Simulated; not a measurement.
# What other settings do to the phonons of KTaSe3 (model cell, started as cubic perovskite with Ta in the octahedra)

Aim: a phonon run on KTaSe3 (model cell, started as cubic perovskite with Ta in the octahedra) at the usual settings, then tests of other inputs against it.

Calculated with an electronic-structure code; DFT LDA, scalar-relativistic, plane waves, PAW.

The structure was built from a prototype and need not be the compound's stable phase.

## Step 1: The starting structure

The structure is cubic, space group Pm-3m (No. 221). Conventional cell: a = 4.998 Å, b = 4.998 Å, c = 4.998 Å, α = 90.00°, β = 90.00°, γ = 90.00°. K has 12 Se at 3.53 Å nearest. Ta has 6 Se at 2.50 Å nearest. Nearest to Se lie 2 Ta at 2.50 Å and 4 K at 3.53 Å. Farther neighbours and most contacts between anions are not listed.

Coordinates:

```cif
data_structure
_symmetry_space_group_name_H-M 'P 1'
_symmetry_Int_Tables_number 1
_cell_length_a 4.9980
_cell_length_b 4.9980
_cell_length_c 4.9980
_cell_angle_alpha 90.000
_cell_angle_beta 90.000
_cell_angle_gamma 90.000
_cell_volume 124.85
loop_
_atom_site_label
_atom_site_type_symbol
_atom_site_fract_x
_atom_site_fract_y
_atom_site_fract_z
_atom_site_occupancy
K1 K 0.00000 0.00000 0.00000 1
Ta2 Ta 0.50000 0.50000 0.50000 1
Se3 Se 0.50000 0.50000 0.00000 1
Se4 Se 0.50000 0.00000 0.50000 1
Se5 Se 0.00000 0.50000 0.50000 1
```

## Step 2: The dispersion

The cell comes from relaxations at this level that are not shown. Stability and thermal properties need the whole zone. Linear response on a 2×2×2 q mesh gives force constants as far as a supercell of that size would.

The input, input.yaml:

```yaml
crystal:
  lattice:
    - [4.9979636076, 0.0, 0.0]
    - [0.0, 4.9979636076, 0.0]
    - [0.0, 0.0, 4.9979636076]
  atoms:
    - { symbol: K, position: [0.0, 0.0, 0.0] }
    - { symbol: Ta, position: [0.5, 0.5, 0.5] }
    - { symbol: Se, position: [0.5, 0.5, 0.0] }
    - { symbol: Se, position: [0.5, 0.0, 0.5] }
    - { symbol: Se, position: [0.0, 0.5, 0.5] }
kpoints:
  mp_grid: { grid: [6, 6, 6] }
hamiltonian:
  xc: lda
scf:
  occupations: { method: methfessel_paxton, width: 0.15 }
output:
  eigenvalues: true
phonons:
  method: dfpt
  qmesh: [2, 2, 2]
  temperatures: { t_max: 1000, t_step: 50 }
  qpath:
    path:
      - [[0.0, 0.0, 0.0], [0.0, 0.5, 0.0], [0.5, 0.5, 0.0], [0.0, 0.0, 0.0], [0.5, 0.5, 0.5], [0.0, 0.5, 0.0]]
      - [[0.5, 0.5, 0.5], [0.5, 0.5, 0.0]]
    npoints: 10
```

Run with:

```sh
> dft run input.yaml --threads 8 --pin off --max-ram 14336MiB --backend cpu --events-out ev --progress --plain --runs-dir out
```

Numbers of over 12 decimals in the logs are rounded to 6 here.

What it wrote:

```text
Engine: dft, x86_64-unknown-linux-gnu
Pseudopotentials: kind: paw
Pseudopotential: K, paw, valence charge 9, recommended cutoff 420 eV (normal), K.paw
Pseudopotential: Ta, paw, valence charge 13, recommended cutoff 420 eV (normal), Ta.paw
Pseudopotential: Se, paw, valence charge 16, recommended cutoff 420 eV (normal), Se.paw
Functional definition: SPW92
  exchange = slater_x
  correlation = pw_c
Crystal: 5 atoms, lattice volume = 124.847 Å³
Basis set: ecut = 420 eV, 2469 PW (Γ), exchange–correlation on 72×72×72 points (8 copies of the dense FFT grid, shifted against one another)
Bands: 42, of which v1, the nominal top of the filled ones, is band 35 counted from 1 (34 counted from 0)
Symmetry: 48 space group operations
k-points: 20 of 216
Non-local potential: K, projectors of the file, l = 0: 3, l = 1: 2, l = 2: 2
Non-local potential: Ta, projectors of the file, l = 0: 3, l = 1: 2, l = 2: 2, l = 3: 1
Non-local potential: Se, projectors of the file, l = 0: 2, l = 1: 2, l = 2: 3, l = 3: 1
PAW form: soft (Blöchl's): semilocal exchange-correlation on the pseudo side does not see the compensation charge
PAW frozen core: K, regenerated for the run's functional, and the local potential with it (the file was generated under x = pbe(κ = 0.804, μ = 0.219515), c = pbe(β = 0.066725))
PAW frozen core: Ta, regenerated for the run's functional, and the local potential with it (the file was generated under x = pbe(κ = 0.804, μ = 0.219515), c = pbe(β = 0.066725))
PAW frozen core: Se, regenerated for the run's functional, and the local potential with it (the file was generated under x = pbe(κ = 0.804, μ = 0.219515), c = pbe(β = 0.066725))
PAW one-centre angular grid: K, 110 points (default); XC on 64 Gauss nodes
PAW one-centre angular grid: Ta, 590 points (default); XC on 64 Gauss nodes
PAW one-centre angular grid: Se, 590 points (default); XC on 64 Gauss nodes
Initial density: superposition of atomic densities (neutral atoms: chi_scale 0, normalization atom), corrected by the library's trained network
Initial wavefunctions: pseudopotential atomic-orbital guess
Functional: x = slater, c = lda
SCF iter   1: F=—  HF=-27332.562215 eV  |F-HF|=—  |Δ(HF+E_count)|=         —  Δρ=5.05e-3  dr2=2.08e-2  ethr=1.77e-3  ⟨swp⟩=6.8  Hψ=3140  notcnv=0
preconditioner: auto → Resta (q_TF=auto, 2.477 Å⁻¹)  ε∞=4.2  [insulator: Δε(μ)=0.262 eV  Ē_g=10.137 eV  σ=0.150 eV  W_gap=0.79  n_scr=26 (ndim 8)  ℏωp=18.2 eV  f_vac=0.050  D(μ)=0.60/eV (n_scr^D=0)  ε∞_Penn≈4.2]
SCF iter   2: F=—  HF=-27332.559731 eV  |F-HF|=—  |Δ(HF+E_count)|=   2.48e-3  S|Δr|=    0.00e0  Δρ=2.76e-3  dr2=4.77e-3  ethr=2.98e-5  ⟨swp⟩=2.7  Hψ=1551  notcnv=0
SCF iter   3: F=—  HF=-27332.559103 eV  |F-HF|=—  |Δ(HF+E_count)|=   6.28e-4  S|Δr|=    0.00e0  Δρ=1.07e-3  dr2=1.31e-3  ethr=6.81e-6  ⟨swp⟩=2.5  Hψ=1453  notcnv=0
SCF iter   4: F=—  HF=-27332.558945 eV  |F-HF|=—  |Δ(HF+E_count)|=   1.58e-4  S|Δr|=    0.00e0  Δρ=1.75e-4  dr2=7.94e-5  ethr=1.87e-6  ⟨swp⟩=2.0  Hψ=883  notcnv=0
SCF iter   5: F=—  HF=-27332.558944 eV  |F-HF|=—  |Δ(HF+E_count)|=   7.10e-7  S|Δr|=    0.00e0  Δρ=4.66e-5  dr2=4.52e-6  ethr=1.13e-7  ⟨swp⟩=2.0  Hψ=1005  notcnv=0
SCF iter   6: F=—  HF=-27332.558944 eV  |F-HF|=—  |Δ(HF+E_count)|=   3.84e-9  S|Δr|=    0.00e0  Δρ=1.64e-5  dr2=4.40e-7  ethr=6.45e-9  ⟨swp⟩=2.0  Hψ=1481  notcnv=0
SCF iter   7: F=—  HF=-27332.558944 eV  |F-HF|=—  |Δ(HF+E_count)|=   1.60e-7  S|Δr|=    0.00e0  Δρ=5.47e-6  dr2=4.53e-8  ethr=6.28e-10  ⟨swp⟩=2.0  Hψ=1480  notcnv=0
SCF iter   8: F=—  HF=-27332.558944 eV  |F-HF|=—  |Δ(HF+E_count)|=   2.53e-8  S|Δr|=    0.00e0  Δρ=1.50e-6  dr2=2.22e-9  ethr=6.47e-11  ⟨swp⟩=2.0  Hψ=1480  notcnv=0
SCF iter   9: F=—  HF=-27332.558944 eV  |F-HF|=—  |Δ(HF+E_count)|=  1.46e-11  S|Δr|=    0.00e0  Δρ=1.80e-7  dr2=4.18e-11  ethr=3.18e-12  ⟨swp⟩=2.0  Hψ=1056  notcnv=0
SCF iter  10: F=-27332.558944 eV  HF=-27332.558944 eV  |F-HF|=7.28e-12  |Δ(HF+E_count)|=  3.64e-12  S|Δr|=    0.00e0  Δρ=3.77e-8  dr2=2.28e-12  ethr=1.00e-12  ⟨swp⟩=8.7  Hψ=4204  notcnv=0
SCF 1 converged in 10 iterations: F = -27332.558944 eV  dr2 = 2.28e-12
  greatest PAW one-centre occupation: 1.000 electrons in one spin orbital (limit 2), on the Ta atom at site 1 (counted from 0), in its partial waves of l = 0
Initial density: read from a saved state, or passed on in memory by an earlier SCF of this step, an earlier step, the calling program or the single point that the run made first
iter 1 solved again at ethr=1.97e-7 eV; its pass at ethr=3.10e-3 eV (dr2=1.38e-4 eV) is discarded
SCF iter   1: F=—  HF=-27332.558944 eV  |F-HF|=—  |Δ(HF+E_count)|=         —  Δρ=5.26e-7  dr2=1.59e-10  ethr=1.97e-7  ⟨swp⟩=3.0  Hψ=5127  notcnv=0
eigensolver tolerance schedule: the retry pair's looser diagonalisation over-reported the residual by 865483.62 of it (diagonalisation noise at an unbounded share of the residual, at the tolerance the schedule requests for it); recorded, not acted on — ethr = c·dr2/N_el stays at c = 1.0e-1
preconditioner: auto → Resta (q_TF=auto, 2.477 Å⁻¹)  ε∞=4.2  [insulator: Δε(μ)=0.261 eV  Ē_g=10.169 eV  σ=0.150 eV  W_gap=0.79  n_scr=26 (ndim 8)  ℏωp=18.2 eV  f_vac=0.043  D(μ)=0.38/eV (n_scr^D=0)  ε∞_Penn≈4.2]
SCF iter   2: F=—  HF=-27332.558944 eV  |F-HF|=—  |Δ(HF+E_count)|=   6.24e-7  S|Δr|=    0.00e0  Δρ=2.61e-7  dr2=7.79e-11  ethr=1.00e-12  ⟨swp⟩=3.7  Hψ=2306  notcnv=0
SCF iter   3: F=—  HF=-27332.558944 eV  |F-HF|=—  |Δ(HF+E_count)|=  3.64e-11  S|Δr|=    0.00e0  Δρ=1.68e-7  dr2=1.80e-11  ethr=1.00e-12  ⟨swp⟩=1.0  Hψ=840  notcnv=0
SCF iter   4: F=-27332.558944 eV  HF=-27332.558944 eV  |F-HF|=0.00e0  |Δ(HF+E_count)|=  1.46e-11  S|Δr|=    0.00e0  Δρ=1.15e-7  dr2=7.69e-12  ethr=1.00e-12  ⟨swp⟩=4.3  Hψ=2164  notcnv=0
SCF 2 converged in 4 iterations: F = -27332.558944 eV  dr2 = 7.69e-12
phonons: the bands overlap, so this run is a metal and interpolates without the dipole-dipole term. If the crystal is really an insulator or semiconductor, its LO-TO splitting is missing
NSCF: frozen V_eff on 20 k-points
NSCF: frozen V_eff on 64 k-points
DFPT response loops at q = (0, 0, 0) (fractional): preconditioner auto → Kerker (q_TF=auto, 2.477 Å⁻¹) (partly filled bands, converged f_vac=0.043); β = 1.00, the filter's whole step (`scf.mixing.beta` (0.50) is not read by the response loops under this deck's `scf.mixing.preconditioner`; to damp them name `kerker` or `kerker_dos`, under which they read `scf.mixing.beta`, and type it under 1.00, their step now; both keys bind the ground state too); Broyden in place of MSR1
NSCF: frozen V_eff on 128 k-points
DFPT response loops at q = (0, 0, -0.5) (fractional): mixed as the last ones told, above
NSCF: frozen V_eff on 128 k-points
DFPT response loops at q = (0, -0.5, -0.5) (fractional): mixed as the last ones told, above
NSCF: frozen V_eff on 128 k-points
DFPT response loops at q = (-0.5, -0.5, -0.5) (fractional): mixed as the last ones told, above
SCF converged after 10 iterations
Stability not checked: this state was not tested for a lower state beside it, because cold or Methfessel-Paxton smearing, or corrected tetrahedra, fill the levels in a way that the test cannot read (fill_not_monotonic; see scf.lower_state_search)
Free energy (F): -27332.558944 eV
Harris-Foulkes:  -27332.558944 eV  (|F-HF|=7.28e-12)
Internal energy: -27332.566351 eV  (E = F + TS)
E sigma→0 (E₀):  -27332.560796 eV
Entropy (-TS):   0.007407 eV (1.481 meV/atom)
Fermi energy:    8.672693 eV
Step filling:    the computed levels leave a gap of 0.2614 eV = 1.7 smearing widths at the electron count; against every level under it full and every level over it empty, smearing changes F+E_penalty+E_count by +2.297 meV and its σ→0 estimate by +0.446 meV
--- Per-component energies (eV) ---
  E_band       = -1449.912990
  E_kinetic    = 981.061621
  E_local      = -9345.309341  (includes V_loc(G=0)·N_el)
  E_nonlocal   = -1734.219997
  E_hartree    = 4409.565603
  E_xc         = -662.431293
  E_vxc        = -665.447392  (∫ρ·V_xc dr)
  E_paw        = -14370.799592  (= ΣΔE_a)
  E_vpaw       = 494.872686  (= ΣTr[D̂ρ^β])
  E_aug_tail   = -0.001753  (compensation charges beyond the density's cutoff)
  E_ewald      = -6617.600089
  E_core_change = 7.168490  (= ΣΔE_core)
  E_smearing   = 0.007407  (= −TS)
  E_closure    = 0.000000  (closes the sum)
  Σ components = -27332.558944   (vs F -27332.558944, Δ=0.00e0)
--- Band table (eV; the first three rows and the last of 20) ---
  k-point 0: bands = [... 31 lower, 7.2668, 7.6512, 7.6512, 7.6512, 8.0658, 8.0658, 8.0658, 10.0396, ... 3 higher]
  k-point 1: bands = [... 31 lower, 7.0806, 7.0862, 7.6671, 7.7633, 7.7633, 8.8881, 8.8881, 10.0618, ... 3 higher]
  k-point 2: bands = [... 31 lower, 6.1165, 6.7761, 7.6995, 7.7402, 7.7402, 10.0069, 10.0069, 10.0909, ... 3 higher]
  k-point 19: bands = [... 31 lower, 3.9312, 8.7874, 8.7874, 8.7874, 10.7385, 10.7385, 10.7385, 11.8414, ... 3 higher]
--- Phonons (Γ-DFPT): 4 representative perturbations + reference (Σ response iterations 12) ---
  ASR residual: 2.409e-5 → 0.000e0 eV/Å²; symmetrization residual: 1.069e-5 eV/Å²
  ASR residual per site (eV/Å²): 1.53e-5 2.41e-5 8.40e-6 8.40e-6 8.40e-6
  Γ frequencies (cm⁻¹): 0.00 0.00 0.00 51.99 51.99 51.99 70.82 70.82 70.82 81.24 81.24 81.24 232.28 232.28 232.28
--- Phonons (arbitrary-q DFPT): 4 irreducible q on the 2×2×2 mesh ---
  q = [0.0000, 0.0000, 0.0000] (star 1, of the zone-centre solve; hermiticity 1.68e-6, symmetrization 8.17e-12): 0.00 0.00 0.00 51.99 51.99 51.99 70.82 70.82 70.82 81.24 81.24 81.24 232.28 232.28 232.28
  q = [0.0000, 0.0000, -0.5000] (star 3, 9 solved perturbations in 504 linear systems a pass and spin channel, the states on 64 of 216 k-point pairs; hermiticity 8.60e-7, symmetrization 1.17e-12): 14.41 14.41 66.58 66.58 66.67 66.67 82.07 83.65 93.70 95.19 95.19 152.82 230.56 230.56 270.09
  q = [0.0000, -0.5000, -0.5000] (star 3, 9 solved perturbations in 504 linear systems a pass and spin channel, the states on 64 of 216 k-point pairs; hermiticity 1.10e-6, symmetrization 9.88e-13): -49.12 -20.12 66.15 66.15 71.07 91.97 91.97 94.31 94.31 129.34 154.73 154.73 158.36 229.17 287.69
  q = [-0.5000, -0.5000, -0.5000] (star 1, 4 solved perturbations in 184 linear systems a pass and spin channel, the states on 64 of 216 k-point pairs; hermiticity 8.33e-8, symmetrization 3.05e-12): -50.89 -50.89 -50.89 70.91 70.91 70.91 96.06 96.06 130.28 130.28 130.28 155.98 155.98 155.98 303.59
  sum rule: each row above includes the acoustic sum rule's correction from the zone centre's row sums; it moved no ω² by more than (0.33 cm⁻¹)²
  mesh force constants: q→R imaginary residual 2.11e-18; ASR residual 2.409e-5 → 0.000e0 eV/Å²; symmetrization residual 1.599e-14 eV/Å²
  interpolated dispersion: 62 rows × 15 modes
  density of states and harmonic sums: on the 14×14×14 q-mesh, interpolated from the force constants of a 2×2×2 supercell (no non-analytic term)
  largest difference from the sums on the solved wave vectors: F 2.52e-1 eV, S 3.43e-4 and C_V 9.11e-5 eV/K
  zero-point energy: 0.101950 eV/cell   skipped modes (ω ≤ 0): 74, of them read as no rigid motion or as one in doubt: 71 (4.450e-1 modes/cell left out, lowest -50.89 cm⁻¹)   left out of the sums: 2.97e-2 of the cell's modes: C_V's classical limit lies that fraction below 3 k_B per atom; for a crystal, a wire or a layer, F and S can be off by more, and a phonons.interpolated_qmesh denser along its periods is the remedy for the sampling
```

Run time: 4.4 min. Hardware: 8 threads of Intel Xeon Platinum 8375C at 2.90GHz (Ice Lake), shared host; peak memory 1.4 GiB.

Numbers from this step:

```
volume per atom                                         : 24.97 Å³
gap on the k-mesh                                       : 0 eV
sum-rule residual before enforcement                    : 2.41e-5 eV/Å²
lowest frequency on the path                            : -50.89 cm⁻¹
point group                                             : m-3m
highest frequency on the path or at a solved wavevector : 303.6 cm⁻¹
highest optical mode at the zone centre (no LO-TO term) : 232.3 cm⁻¹
lowest optical zone-centre mode                         : 51.99 cm⁻¹
lowest mode on the q mesh (acoustic modes at Γ apart)   : -50.89 cm⁻¹
```

Frequencies (cm⁻¹) solved at each irreducible wavevector; negative means imaginary. Frequencies by wavevector, by row:

| q in reciprocal lattice units | star | mode 1 | mode 2 | mode 3 | mode 4 | mode 13 | mode 14 | mode 15 |
| --- | --- | --- | --- | --- | --- | --- | --- | --- |
| 0 0 0 | 1 | 0 | 0 | 0 | 52 | 232.3 | 232.3 | 232.3 |
| 0 0 -0.5 | 3 | 14.4 | 14.4 | 66.6 | 66.6 | 230.6 | 230.6 | 270.1 |
| 0 -0.5 -0.5 | 3 | -49.1 | -20.1 | 66.2 | 66.2 | 158.4 | 229.2 | 287.7 |
| -0.5 -0.5 -0.5 | 1 | -50.9 | -50.9 | -50.9 | 70.9 | 156 | 156 | 303.6 |

Symmetry leaves 4 wavevectors to solve. The lowest mode among them, the acoustic zeros apart, lies at q = (-0.5, -0.5, -0.5) and is imaginary, 50.9i cm⁻¹, so the energy falls along it.

(Part 1 of 2 ends here.)

[Logs are printed without paths, hosts, clocks, repeated set-up lines and the standing remarks that a program may print on its own settings, such as how far it seeks lower states.]

[Hosts, paths, dates, database ids (printed as entryN), source tags and the programs' standing remarks are cut or masked in the printed files.]
